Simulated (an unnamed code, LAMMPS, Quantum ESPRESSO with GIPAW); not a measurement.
# Melt-quench, DFT and GIPAW on a model amorphous boron-doped silica, part 3 of 4

LAMMPS, the unnamed code and Quantum ESPRESSO with GIPAW; PBE.

So far. Step 3 (Field gradients): Electrostatic potential energy in the ab plane at fractional z = 0.039, with atoms of Si and B and O within 0.2 Å of it. With pseudopotentials it is smooth inside the atoms' cores, unlike the true potential.

## Step 5: GIPAW: job nmr

Level of this step: DFT, PBE, plane-wave PAW (pslibrary 1.0.0 recipes), scalar-relativistic, GIPAW shieldings (Quantum ESPRESSO with GIPAW).

Linear response to a magnetic field of long wavelength gives the induced current, and from it the shielding tensor of every atom at once.

Input file nmr.in:

```
&inputgipaw
  job = 'nmr'
  prefix = 'x'
  tmp_dir = './tmp/'
  restart_mode = 'from_scratch'
  verbosity = 'low'
  q_gipaw = 0.01
  spline_ps = .true.
  conv_threshold = 1.0d-12
  use_nmr_macroscopic_shape = .false.
  pawproj(1) = .true.
  pawproj(2) = .true.
  pawproj(3) = .true.
/
```

The run is started by

```sh
mpirun -np 4 gipaw.x -in nmr.in > nmr.out
```

Output:

```text
[banner, memory and clock lines left out]
[a note of our patched build left out]

     Parallelizing q-star over 1 images

     IMPORTANT: XC functional enforced from input :
     Exchange-correlation= PBE
                           (   1   4   3   4   0   0   0)
     Any further DFT definition will be discarded
     Please, verify this is what you really want

     Check: negative core charge=   -0.000003

     negative rho (up, down):  9.278E-05 0.000E+00
[...]
alpha_pv=     38.7975 eV

     spline_ps is .false., expect some extrapolation errors

     q-space interpolation up to    60.00 Rydberg

     GIPAW job: nmr
     NMR macroscopic correction: no
[...]
Computing the magnetic susceptibility     isolve=0    ethr=  0.1000E-11
     Starting from scratch
     k-point #    1 of     1      pool #  1

     End of magnetic susceptibility calculation

     f-sum rule (1st term):
          -218.4791          0.0664          0.0334
             0.0666       -218.4287          0.0987
             0.0330          0.0984       -218.4128

     f-sum rule (2nd term):
            -4.9702         -0.0012         -0.0001
            -0.0014         -4.9760          0.0071
            -0.0005          0.0079         -4.9837

     f-sum rule (should be  -223.4259):
          -223.4493          0.0652          0.0333
             0.0652       -223.4047          0.1058
             0.0325          0.1063       -223.3966

[... susceptibilities left out ...]
     Contributions to the NMR chemical shifts: -------------------------------

     Macroscopic shape contribution in ppm:                    0.00
             0.0000          0.0000          0.0000
             0.0000          0.0000          0.0000
             0.0000          0.0000          0.0000

     Core contribution in ppm:

     Atom  1  Si  pos: (  0.863786  0.043172  0.032460)  core sigma:         837.79
     Atom  2  Si  pos: (  0.840597  0.482908  0.927030)  core sigma:         837.79
     Atom  3  Si  pos: (  0.151613  0.624282  0.036400)  core sigma:         837.79
     Atom  4  Si  pos: (  0.897790  0.643164  0.510098)  core sigma:         837.79
     Atom  5  Si  pos: (  0.061172  0.155192  0.475675)  core sigma:         837.79
[...]
Atom 13  Si  pos: (  0.809874  0.332876  0.608566)  core sigma:         837.79
     Atom 14  B   pos: (  0.328128  0.376846  0.046719)  core sigma:         165.26
     Atom 15  B   pos: (  0.257443  0.369503  0.457627)  core sigma:         165.26
     Atom 16  O   pos: (  0.879159  0.927856  0.156239)  core sigma:         271.07
     Atom 17  O   pos: (  0.124281  0.311841  0.401981)  core sigma:         271.07
     Atom 18  O   pos: (  0.750758  0.718318  0.586337)  core sigma:         271.07
     Atom 19  O   pos: (  0.505667  0.041647  0.562661)  core sigma:         271.07
     Atom 20  O   pos: (  0.155483  0.136797  0.630168)  core sigma:         271.07
[...]
Atom 44  O   pos: (  0.241154  0.632062  0.801136)  core sigma:         271.07

     Bare contribution in ppm:

     Atom  1  Si  pos: (  0.863786  0.043172  0.032460)  bare sigma:         -25.56
[...]
Atom  2  Si  pos: (  0.840597  0.482908  0.927030)  bare sigma:         -25.22
[...]
Atom  3  Si  pos: (  0.151613  0.624282  0.036400)  bare sigma:         -25.50
[...]
Atom  4  Si  pos: (  0.897790  0.643164  0.510098)  bare sigma:         -25.97
[...]
Atom  5  Si  pos: (  0.061172  0.155192  0.475675)  bare sigma:         -25.46
[...]
Atom 13  Si  pos: (  0.809874  0.332876  0.608566)  bare sigma:         -25.93
[...]
Atom 14  B   pos: (  0.328128  0.376846  0.046719)  bare sigma:         -51.30
[...]
Atom 15  B   pos: (  0.257443  0.369503  0.457627)  bare sigma:         -50.59
[...]
O      19    anisotropy:     94.58    eta:    0.0918
[...]
Atom 20  O   pos: (  0.155483  0.136797  0.630168)  Total sigma:         202.11
[...]
O      20    anisotropy:     79.83    eta:    0.0363
[...]
Atom 21  O   pos: (  0.455417  0.304841  0.095348)  Total sigma:         192.71
[...]
O      21    anisotropy:   -116.10    eta:    0.1543
[...]
Atom 22  O   pos: (  0.327694  0.006751  0.816757)  Total sigma:         194.26
[...]
O      22    anisotropy:     72.78    eta:    0.3507
[...]
Atom 23  O   pos: (  0.744361  0.630471  0.876791)  Total sigma:         205.04
[...]
O      23    anisotropy:     85.78    eta:    0.2204
[...]
Atom 24  O   pos: (  0.629589  0.306658  0.602855)  Total sigma:         203.72
[...]
O      24    anisotropy:     66.88    eta:    0.1400
[...]
Atom 25  O   pos: (  0.553605  0.833036  0.764770)  Total sigma:         211.91
[...]
O      25    anisotropy:     85.35    eta:    0.2214
[...]
Atom 26  O   pos: (  0.326235  0.790217  0.569524)  Total sigma:         207.85
[...]
O      26    anisotropy:     73.01    eta:    0.1979
[...]
Atom 27  O   pos: (  0.847056  0.897023  0.796085)  Total sigma:         201.84
[...]
O      27    anisotropy:     61.23    eta:    0.1481
[...]
Atom 28  O   pos: (  0.379500  0.281010  0.441671)  Total sigma:         171.84
[...]
O      28    anisotropy:   -117.61    eta:    0.0595
[...]
Atom 29  O   pos: (  0.143296  0.780233  0.135356)  Total sigma:         208.12
[...]
O      29    anisotropy:     65.83    eta:    0.2153
[...]
Atom 30  O   pos: (  0.081409  0.007025  0.370403)  Total sigma:         222.58
[...]
O      30    anisotropy:     89.71    eta:    0.1224
[...]
Atom 31  O   pos: (  0.722928  0.427525  0.131346)  Total sigma:         206.50
[...]
O      31    anisotropy:     68.03    eta:    0.0572
[...]
Atom 32  O   pos: (  0.861749  0.465692  0.494504)  Total sigma:         196.97
[...]
O      32    anisotropy:     63.85    eta:    0.2882
[...]
Atom 33  O   pos: (  0.886358  0.176506  0.549275)  Total sigma:         197.74
[...]
O      33    anisotropy:     63.23    eta:    0.3649
[...]
Atom 34  O   pos: (  0.042730  0.684086  0.590736)  Total sigma:         201.20
[...]
O      34    anisotropy:     77.27    eta:    0.1138
[...]
Atom 35  O   pos: ( -0.017876  0.555940  0.027611)  Total sigma:         211.54
[...]
O      35    anisotropy:     87.80    eta:    0.0635
[...]
Atom 36  O   pos: (  0.275647  0.507960  0.111972)  Total sigma:         171.74
[...]
O      36    anisotropy:    -97.78    eta:    0.3918
[...]
Atom 37  O   pos: (  0.858797  0.373010  0.780240)  Total sigma:         202.49
[...]
O      37    anisotropy:     74.01    eta:    0.2109
[...]
Atom 38  O   pos: (  0.925594  0.717721  0.348425)  Total sigma:         209.20
[...]
O      38    anisotropy:     80.83    eta:    0.0186
[...]
Atom 39  O   pos: (  0.270453  0.505011  0.526637)  Total sigma:         194.26
[...]
Atom 40  O   pos: (  0.716621  0.148993  0.051791)  Total sigma:         202.46
[...]
O      40    anisotropy:     80.61    eta:    0.0674
[...]
Atom 41  O   pos: (  0.050027  0.110865  0.908540)  Total sigma:         211.78
[...]
O      41    anisotropy:     93.40    eta:    0.1170
[...]
Atom 42  O   pos: (  0.272199  0.293859  0.860936)  Total sigma:         180.26
[...]
O      42    anisotropy:    -97.51    eta:    0.6082
[...]
Atom 43  O   pos: (  0.626042  0.202909  0.322546)  Total sigma:         210.41
[...]
O      43    anisotropy:     84.17    eta:    0.1717
[...]
Atom 44  O   pos: (  0.241154  0.632062  0.801136)  Total sigma:         208.38
[...]
O      44    anisotropy:     81.48    eta:    0.0595
[...]
```

This build of gipaw.x prints that it isn't audited and that its numbers are no references by themselves.

The f-sum rule, a check on cutoff and mesh, is missed by at most 0.029 electrons on its diagonal, or 6.7e-4 an atom. Its off-diagonal terms don't vanish on a single k-point.

## Step 6: Sites, surroundings and shifts

A spectrum shows classes of sites and no single atoms, so each atom is labelled by its neighbours.

Shifts follow from reference lines fitted to measured solids with this functional and these files. 29Si: δ = (307.6 − σ) / 1.246, zero at TMS, fitted to 11 measured sites in Al2Si2O5(OH)4, Al2SiO5, BaSiO3, Li2Si2O5, LiAlSi2O6, Mg3Si4O10(OH)2, Na2Si2O5, SiO2 and SrLi2SiO4 and others, with a scatter of 1.4 ppm (standard error over the points kept); 11B: δ = (94.1 − σ) / 0.982, zero at BF3·OEt2, fitted to 4 measured sites in BN, Ca(BH4)2, CaB2Si2O8 and Na2Al2B2O7, with a scatter of 0.19 ppm (standard error over the points kept); 17O: δ = (263.5 − σ) / 1.182, zero at liquid water, fitted to 7 measured sites in Al2O3, Li2SO4·H2O, MgO, Na2Si2O5 and SiO2, with a scatter of 5.0 ppm (standard error over the points kept). Those crystals were relaxed in atoms and cell by the unnamed code on the PAW set used for this model (soft_1). The σ that goes into the lines is σ_iso plus the shape term of a spherical sample, 6.8 ppm here. The silicon line rests on four-coordinate oxides alone. NaBH4 (an ordered model of a disordered phase, 8 ppm off the line) was left out of the boron fit. Of the shifts, some of 29Si (fitted from -108.5 to -68 ppm) lie beyond the fitted range, where the error can exceed the scatter.

The shieldings hold no macroscopic shape term. Neighbours count within bond cut-offs, each next neighbour once, also across a shared edge; Qn counts bridges to any network cation, and angles are those at anions between two network cations; modifiers count anions within a fixed reach (Li 2.6, Na and Ca 3.0, Sr 3.2, Ba 3.4, K 3.45 Å to O), and bonds to H stay out of an anion's mean; (×n) marks like atoms. Qn is a tetrahedron with n bridging anions; a number in brackets is a coordination number. C_Q is for 11B and 17O.

```
atom      surroundings         further  mean bond (Å)  bridge angle (°)  σ_iso (ppm)  span (ppm)  δ_iso (ppm)  C_Q (MHz)   η_Q
 Si1                Q4       next 4 Si          1.626               144        433.5        19.1       -106.5          -     -
 Si2                Q4       next 4 Si          1.635               148        438.5        34.7       -110.5          -     -
 Si3                Q4  next 1 B, 3 Si          1.642               143        431.7        34.6       -105.0          -     -
 Si4                Q4       next 4 Si          1.621               139        426.7        34.4       -101.0          -     -
 Si5                Q4  next 1 B, 3 Si          1.633               140        432.8        39.3       -105.9          -     -
 Si6                Q4       next 4 Si          1.625               139        427.5        16.9       -101.7          -     -
 Si7                Q4  next 1 B, 3 Si          1.625               147        438.9        21.7       -110.8          -     -
 Si8                Q4  next 1 B, 3 Si          1.637               147        440.1        16.0       -111.8          -     -
 Si9                Q4  next 1 B, 3 Si          1.628               146        437.5        21.4       -109.7          -     -
Si10                Q4       next 4 Si          1.634               143        431.4        16.4       -104.8          -     -
Si11                Q4       next 4 Si          1.638               141        428.6        12.5       -102.6          -     -
Si12                Q4  next 1 B, 3 Si          1.626               146        436.9        23.3       -109.2          -     -
Si13                Q4       next 4 Si          1.632               135        423.7        14.4        -98.6          -     -
 B14              B[3]       next 3 Si          1.382               142         76.9        10.1         10.6       2.36  0.12
 B15              B[3]       next 3 Si          1.367               145         77.9         7.8          9.6       2.47  0.08
 O16  bridging Si-O-Si               -          1.623               142        201.6           -         46.6      -5.94  0.20
 O17   bridging B-O-Si               -          1.515               118        166.9           -         76.0      -5.95  0.82
 O18  bridging Si-O-Si               -          1.622               130        199.4           -         48.5      -5.03  0.51
 O19  bridging Si-O-Si               -          1.640               155        215.3           -         35.0      -7.09  0.20
 O20  bridging Si-O-Si               -          1.620               162        202.1           -         46.2      -6.52  0.06
 O21   bridging B-O-Si               -          1.505               162        192.7           -         54.2      -7.51  0.41
 O22  bridging Si-O-Si               -          1.635               132        194.3           -         52.8      -5.87  0.30
 O23  bridging Si-O-Si               -          1.634               148        205.0           -         43.7      -6.43  0.16
 O24  bridging Si-O-Si               -          1.631               127        203.7           -         44.8      -5.31  0.52
 O25  bridging Si-O-Si               -          1.623               143        211.9           -         37.9      -6.21  0.15
 O26  bridging Si-O-Si               -          1.634               133        207.8           -         41.4      -5.97  0.22
 O27  bridging Si-O-Si               -          1.623               135        201.8           -         46.4      -5.50  0.42
 O28   bridging B-O-Si               -          1.477               158        171.8           -         71.8      -6.65  0.49
 O29  bridging Si-O-Si               -          1.648               133        208.1           -         41.1      -6.44  0.16
 O30  bridging Si-O-Si               -          1.637               153        222.6           -         28.9      -6.94  0.07
 O31  bridging Si-O-Si               -          1.637               136        206.5           -         42.5      -6.33  0.32
 O32  bridging Si-O-Si               -          1.625               135        197.0           -         50.6      -5.89  0.34
 O33  bridging Si-O-Si               -          1.637               128        197.7           -         49.9      -5.58  0.41
 O34  bridging Si-O-Si               -          1.630               146        201.2           -         47.0      -6.04  0.12
 O35  bridging Si-O-Si               -          1.629               162        211.5           -         38.2      -6.95  0.11
 O36   bridging B-O-Si               -          1.524               126        171.7           -         71.9      -6.19  0.27
 O37  bridging Si-O-Si               -          1.638               148        202.5           -         45.9      -6.47  0.14
 O38  bridging Si-O-Si               -          1.615               145        209.2           -         40.2      -6.04  0.23
 O39   bridging B-O-Si               -          1.491               158        194.3           -         52.8      -6.99  0.50
 O40  bridging Si-O-Si               -          1.630               148        202.5           -         45.9      -6.59  0.21
 O41  bridging Si-O-Si               -          1.632               150        211.8           -         38.0      -6.55  0.08
 O42   bridging B-O-Si               -          1.507               140        180.3           -         64.7      -6.56  0.66
 O43  bridging Si-O-Si               -          1.640               144        210.4           -         39.2      -6.72  0.05
 O44  bridging Si-O-Si               -          1.625               152        208.4           -         40.9      -6.52  0.06
```

Gathered by surroundings (P_Q = |C_Q| (1 + η²/3)^½):

```
nucleus      surroundings  atoms  scale  mean (ppm)      range (ppm)  mean P_Q (MHz)
   29Si                Q4     13  δ_iso      -106.0  -111.8 to -98.6               -
    11B              B[3]      2  δ_iso        10.1      9.6 to 10.6            2.42
    17O   bridging B-O-Si      6  δ_iso        65.2     52.8 to 76.0            6.96
    17O  bridging Si-O-Si     23  δ_iso        43.1     28.9 to 52.8            6.28
```

Simulated spectrum: 29Si MAS at 10 kHz, 14.1 T (119.4 MHz), lines broadened by 6 ppm; rigid lattice, with dipolar and J couplings left out.

(δ (ppm), intensity): (-74.1, 0.00), (-75.9, 0.00), (-77.7, 0.00), (-79.5, 0.01), (-81.2, 0.01), (-83.0, 0.01), (-84.8, 0.01), (-86.6, 0.01), (-88.4, 0.02), (-90.2, 0.02), (-91.9, 0.03), (-93.7, 0.06), (-95.5, 0.14), (-97.3, 0.30), (-99.1, 0.51), (-100.8, 0.73), (-102.6, 0.89), (-104.4, 0.98), (-105.9, 1.00), (-106.2, 1.00), (-108.0, 0.99), (-109.8, 0.97), (-111.5, 0.79), (-113.3, 0.48), (-115.1, 0.21), (-116.9, 0.08), (-118.7, 0.04), (-120.5, 0.03), (-122.2, 0.02), (-124.0, 0.02), (-125.8, 0.01), (-127.6, 0.01), (-129.4, 0.01), (-131.2, 0.01), (-132.9, 0.01), (-134.7, 0.00), (-136.4, 0.00)

Well-separated maxima, weaker and overlapping ones left out (ppm: height): -105.9: 1.00.

Simulated spectrum: 11B fast MAS, 18.8 T (256.9 MHz), central transition to second order, lines broadened by 1.8 ppm; rigid lattice, with dipolar and J couplings and satellite transitions left out.

| δ (ppm) | intensity |
| --- | --- |
| 17.5 | 0.00 |
| 16.9 | 0.00 |
| 16.3 | 0.00 |
| 15.7 | 0.01 |
| 15.1 | 0.01 |
| 14.5 | 0.01 |
| 13.9 | 0.01 |
| 13.3 | 0.01 |
| 12.7 | 0.02 |
| 12.1 | 0.03 |
| 11.4 | 0.06 |
| 10.8 | 0.16 |
| 10.2 | 0.36 |
| 9.6 | 0.63 |
| 9.0 | 0.85 |
| 8.4 | 0.99 |
| 8.2 | 1.00 |
| 7.8 | 0.97 |
| 7.2 | 0.84 |
| 6.6 | 0.67 |
| 6.0 | 0.48 |
| 5.4 | 0.29 |
| 4.8 | 0.15 |
| 4.2 | 0.08 |
| 3.6 | 0.05 |
| 3.0 | 0.03 |
| 2.4 | 0.02 |
| 1.7 | 0.01 |
| 1.1 | 0.01 |
| 0.5 | 0.01 |
| -0.1 | 0.01 |
| -0.7 | 0.00 |
| -1.3 | 0.00 |
| -1.9 | 0.00 |
| -2.5 | 0.00 |
| -3.1 | 0.00 |
| -3.7 | 0.00 |

Well-separated maxima, weaker and overlapping ones left out (ppm: height): 8.2: 1.00.

## Step 7: What the settings change

One setting is changed on the same model to see how far the values hang on it.

Mean and r.m.s. change of σ_iso (ppm) by element against the run above.

```
                   run  Si mean  Si r.m.s.  B mean  B r.m.s.  O mean  O r.m.s.
GIPAW's own projectors     +0.5        0.5    +0.1       0.1    -2.5       2.5
```

(Part 3 of 4 ends here.)

[Banner, clock, file and message-heading lines were taken out of the pw.x and gipaw.x logs.]

[Logs are printed without paths, hosts, clocks, repeated set-up lines and the standing remarks that a program may print on its own settings, such as how far it seeks lower states.]

[Hosts, paths, dates, database ids (printed as entryN), source tags and the programs' standing remarks are cut or masked in the printed files.]

[Where a shifted k mesh is named, it is that of the shielding runs; field gradients and relaxations by the unnamed code can have run on the unshifted mesh.]

[This study's Quantum ESPRESSO runs used a patched development version (8.0dev).]
